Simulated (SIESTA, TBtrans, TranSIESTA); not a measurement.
# Green-function transport: 2 layers of Ca in Na(100), on the host's in-plane sites, part 2 of 4

Aim: the current through 2 layers of Ca in Na(100), on the host's in-plane sites as the bias grows, with the potential solved under bias. The current runs along the third cell vector; the first and last atoms are layers of the leads.

SIESTA 5.4.2, TranSIESTA 5.4.2 and TBtrans 5.4.2; PBE, numerical atomic orbitals (DZP), PseudoDojo norm-conserving files converted to PSML; Green functions with half-infinite leads (the session's first sound run).

So far. Step 2 (Bulk run of the lead): SIESTA lists orbital radii in bohr. The longest on the lead's atoms, 8.81 bohr, is 4.66 Å, so two such orbitals overlap up to 9.32 Å; the nearest atoms of layers two apart are 10.91 Å apart. The projectors of the pseudopotentials let the Hamiltonian reach a little farther than the overlap. Step 3 (The junction at zero bias, case first run): The open region is not held to a fixed charge; it ends 0.0046 electron under neutrality, which is small.

## Step 4: Transmission at zero bias, case first run

This step: PBE, numerical atomic orbitals (DZP), PseudoDojo norm-conserving files converted to PSML; open system by non-equilibrium Green functions (TBtrans 5.4.2).

T(E) comes from the Green function of the saved Hamiltonian with both leads attached, energy by energy.

The input, TBT.fdf:

```
TS.Voltage 0 eV
%block TBT.k
  12 0 0 0.0
  0 12 0 0.0
  0 0 1 0.0
%endblock TBT.k
%block TBT.Contour.line
  from -1.02 eV to 1.02 eV
  delta 0.04 eV
  method mid-rule
%endblock TBT.Contour.line
TBT.T.Bulk true
TBT.DOS.Gf true
TBT.T.Eig 0
TBT.Elecs.Eta 0.0001 eV
%include DEV.fdf
```

The run is started by

```sh
$ OMP_NUM_THREADS=1 mpirun -n 4 tbtrans TBT.fdf > main.tbt0.out
```

The log of the run:

```text
[set-up: chosen lines alone; mixer, timer, moment and ruler lines and repeats of a warning are left out throughout]
                           *  WELCOME TO TBtrans  *
reinit: Reading from file TBT.fdf
reinit: System Label: DEV
tbt: Number of transport k-points = 74
tbt: Electronic temperature (reference)             =  300.0000 K
tbt: No applied bias
tbt:           >> Electrodes <<
tbt: >> Left
tbt:   Chemical shift                               =    0.000000 eV
tbt:   Electronic temperature                       =  300.000000 K
tbt:   Electrode self-energy imaginary Eta          =  0.1000E-03 eV
tbt: >> Right
tbt:   Chemical shift                               =    0.000000 eV
tbt:   Electronic temperature                       =  300.000000 K
tbt:   Electrode self-energy imaginary Eta          =  0.1000E-03 eV
ts:              >> TBtrans contour <<
 Left principal cell is perfect!
 Right principal cell is perfect!
Region (6): [A]-device
  [ 5 -- 10 ]
  [ 1 -- 4 ]
  [ 5 -- 8 ]
  [ 11 -- 14 ]
  [ 7 -- 10 ]
Region (3): [TRI] device region
tbt: [memory] sum of electrode and sparse: 1.165 MB
tbt: Estimated file size of DEV.TBT.nc: 1.863 MB
[...]
Currents (ensure entire Fermi function window):
Left -> Right, V [V] / I [A]:  0.00000     V /  0.00000     A
Left -> Right, V [V] / P [W]:  0.00000     V /  0.00000     W
```

Elapsed: 7.7 s, on 4 MPI ranks of Arm Neoverse V1, shared host; peak memory 0.17 GiB.

Numbers from this step:

| Quantity | Value |
| --- | --- |
| transmission at the Fermi level | 1.186 |
| open channels of the lead | 1.229 |
| conductance | 1.184 G₀ |
| conductance per area | 5.20e14 S/m² |

One spin. Transmission against energy, zero at the Fermi level:

| energy (eV) | transmission |
| --- | --- |
| -1.000 | 0.824 |
| -0.960 | 0.827 |
| -0.880 | 0.862 |
| -0.840 | 0.874 |
| -0.800 | 0.926 |
| -0.720 | 0.939 |
| -0.680 | 0.940 |
| -0.640 | 0.940 |
| -0.560 | 0.985 |
| -0.520 | 0.991 |
| -0.440 | 0.993 |
| -0.400 | 0.992 |
| -0.360 | 1.01 |
| -0.280 | 1.08 |
| -0.240 | 1.03 |
| -0.200 | 1.09 |
| -0.120 | 1.17 |
| -0.080 | 1.17 |
| -0.040 | 1.19 |
| 0.000 | 1.19 |
| 0.040 | 1.18 |
| 0.080 | 1.18 |
| 0.120 | 1.18 |
| 0.200 | 1.17 |
| 0.240 | 1.21 |
| 0.280 | 1.21 |
| 0.360 | 1.25 |
| 0.400 | 1.25 |
| 0.440 | 1.24 |
| 0.520 | 1.22 |
| 0.560 | 1.26 |
| 0.600 | 1.29 |
| 0.640 | 1.28 |
| 0.680 | 1.25 |
| 0.720 | 1.19 |
| 0.800 | 1.16 |
| 0.840 | 1.13 |
| 0.880 | 1.08 |
| 0.960 | 0.983 |
| 1.000 | 1.02 |

At the mean Fermi level; k in fractions of b1, b2. Transmission by k, the first 40 of 74 rows:

| k1 | k2 | weight | t |
| --- | --- | --- | --- |
| -0.4167 | 0 | 0.01389 | 1.867 |
| -0.3333 | 0 | 0.01389 | 0.9928 |
| -0.25 | 0 | 0.01389 | 0.9958 |
| -0.1667 | 0 | 0.01389 | 0.9937 |
| -0.08333 | 0 | 0.01389 | 0.9931 |
| 0 | 0 | 0.006944 | 0.993 |
| 0.5 | 0 | 0.006944 | 1.852 |
| -0.4167 | 0.08333 | 0.01389 | 1.868 |
| -0.3333 | 0.08333 | 0.01389 | 0.9937 |
| -0.25 | 0.08333 | 0.01389 | 0.9965 |
| -0.1667 | 0.08333 | 0.01389 | 0.9942 |
| -0.08333 | 0.08333 | 0.01389 | 0.9933 |
| 0 | 0.08333 | 0.01389 | 0.9931 |
| 0.08333 | 0.08333 | 0.01389 | 0.9933 |
| 0.1667 | 0.08333 | 0.01389 | 0.9942 |
| 0.25 | 0.08333 | 0.01389 | 0.9965 |
| 0.3333 | 0.08333 | 0.01389 | 0.9937 |
| 0.4167 | 0.08333 | 0.01389 | 1.868 |
| 0.5 | 0.08333 | 0.01389 | 1.849 |
| -0.4167 | 0.1667 | 0.01389 | 1.852 |
| -0.3333 | 0.1667 | 0.01389 | 0.9865 |
| -0.25 | 0.1667 | 0.01389 | 0.9982 |
| -0.1667 | 0.1667 | 0.01389 | 0.9958 |
| -0.08333 | 0.1667 | 0.01389 | 0.9942 |
| 0 | 0.1667 | 0.01389 | 0.9937 |
| 0.08333 | 0.1667 | 0.01389 | 0.9942 |
| 0.1667 | 0.1667 | 0.01389 | 0.9958 |
| 0.25 | 0.1667 | 0.01389 | 0.9982 |
| 0.3333 | 0.1667 | 0.01389 | 0.9865 |
| 0.4167 | 0.1667 | 0.01389 | 1.852 |
| 0.5 | 0.1667 | 0.01389 | 1.84 |
| -0.4167 | 0.25 | 0.01389 | 0.9913 |
| -0.3333 | 0.25 | 0.01389 | 0.9969 |
| -0.25 | 0.25 | 0.01389 | 0.9998 |
| -0.1667 | 0.25 | 0.01389 | 0.9982 |
| -0.08333 | 0.25 | 0.01389 | 0.9965 |
| 0 | 0.25 | 0.01389 | 0.9958 |
| 0.08333 | 0.25 | 0.01389 | 0.9965 |
| 0.1667 | 0.25 | 0.01389 | 0.9982 |
| 0.25 | 0.25 | 0.01389 | 0.9998 |

Mulliken DOS an atom, one spin over height of the atomic layer and energy from the Fermi level.

Values in states/eV, 22 rows by 6 columns, each cell a mean:
```
0.17 0.30 0.44 0.44 0.30 0.17
0.18 0.29 0.39 0.39 0.29 0.18
0.20 0.30 0.38 0.38 0.30 0.20
0.18 0.27 0.33 0.33 0.27 0.18
0.21 0.30 0.24 0.24 0.30 0.21
0.18 0.28 0.25 0.25 0.28 0.18
0.16 0.23 0.19 0.19 0.23 0.16
0.15 0.22 0.18 0.18 0.22 0.15
0.17 0.27 0.48 0.48 0.27 0.17
0.16 0.23 0.24 0.24 0.23 0.16
0.15 0.21 0.22 0.22 0.21 0.15
0.18 0.26 0.34 0.34 0.26 0.18
0.19 0.25 0.23 0.23 0.25 0.19
0.20 0.34 1.01 1.01 0.34 0.20
0.15 0.19 0.18 0.18 0.19 0.15
0.13 0.17 0.14 0.14 0.17 0.13
0.14 0.18 0.14 0.14 0.18 0.14
0.14 0.18 0.14 0.14 0.18 0.14
0.13 0.17 0.14 0.14 0.17 0.13
0.16 0.19 0.15 0.15 0.19 0.16
0.14 0.17 0.18 0.18 0.17 0.14
0.13 0.16 0.15 0.15 0.16 0.13
```
Columns: height of the atomic layer (Å) from 9.45 to 20.5 (not evenly spaced); rows upwards: energy from the Fermi level (eV) from -1 to 1.

One spin. Table of open channels of the lead by energy, zero at the Fermi level:

energy (eV), open channels of the lead and a bar from the least value:
```
   -1.000       0.84 
   -0.920       0.84 
   -0.880       0.90 ###
   -0.800       0.95 #####
   -0.720       0.95 #####
   -0.640       0.95 #####
   -0.600       1.01 ########
   -0.520       1.01 ########
   -0.440       1.01 ########
   -0.360       1.03 #########
   -0.320       1.03 #########
   -0.240       1.12 #############
   -0.160       1.17 ################
   -0.120       1.23 ##################
   -0.040       1.23 ##################
    0.000       1.23 ##################
    0.040       1.23 ##################
    0.120       1.23 ##################
    0.160       1.28 #####################
    0.240       1.28 #####################
    0.320       1.28 #####################
    0.360       1.34 #######################
    0.440       1.34 #######################
    0.520       1.37 #########################
    0.600       1.48 ##############################
    0.640       1.48 ##############################
    0.720       1.48 ##############################
    0.800       1.46 #############################
    0.880       1.44 ############################
    0.920       1.33 #######################
    1.000       1.27 ####################
```

One spin; device region. Table of density of states, device by energy, zero at the Fermi level; read off at these points:

| energy (eV) | density of states, device (states/eV) |
| --- | --- |
| -1.000 | 0.860 |
| -0.920 | 1.14 |
| -0.880 | 0.954 |
| -0.800 | 1.03 |
| -0.720 | 0.910 |
| -0.640 | 0.841 |
| -0.600 | 0.945 |
| -0.520 | 0.925 |
| -0.440 | 0.886 |
| -0.360 | 0.940 |
| -0.320 | 0.965 |
| -0.240 | 5.67 |
| -0.160 | 1.22 |
| -0.120 | 1.36 |
| -0.080 | 2.21 |
| -0.040 | 1.23 |
| 0.000 | 1.10 |
| 0.040 | 1.28 |
| 0.120 | 1.02 |
| 0.160 | 1.31 |
| 0.200 | 3.02 |
| 0.240 | 1.14 |
| 0.320 | 1.02 |
| 0.360 | 1.22 |
| 0.440 | 1.13 |
| 0.520 | 1.52 |
| 0.600 | 1.45 |
| 0.640 | 1.38 |
| 0.720 | 1.69 |
| 0.760 | 2.09 |
| 0.800 | 1.54 |
| 0.880 | 1.85 |
| 0.920 | 1.77 |
| 0.960 | 2.43 |
| 1.000 | 1.27 |

The conductance is 1.18 G0. By hand: With G0 = 2e²/h = 77.48 µS, G = 1.18 × 77.48 µS = 91.7 µS, a resistance of 10.9 kΩ a cell. Per area that is a resistance of 0.00192 Ω µm², or 0.0706 fΩ m² once the contact resistance of the lead's 1.229 channels (thermal mean) is taken off.

[end of part 2 of 4]

[Logs are printed without paths, hosts, clocks, repeated set-up lines and the standing remarks that a program may print on its own settings, such as how far it seeks lower states.]

[Hosts, paths, dates, database ids (printed as entryN), source tags and the programs' standing remarks are cut or masked in the printed files.]

[The hand estimate by Mott's formula is printed only where it lies within 25 % of the full integral.]
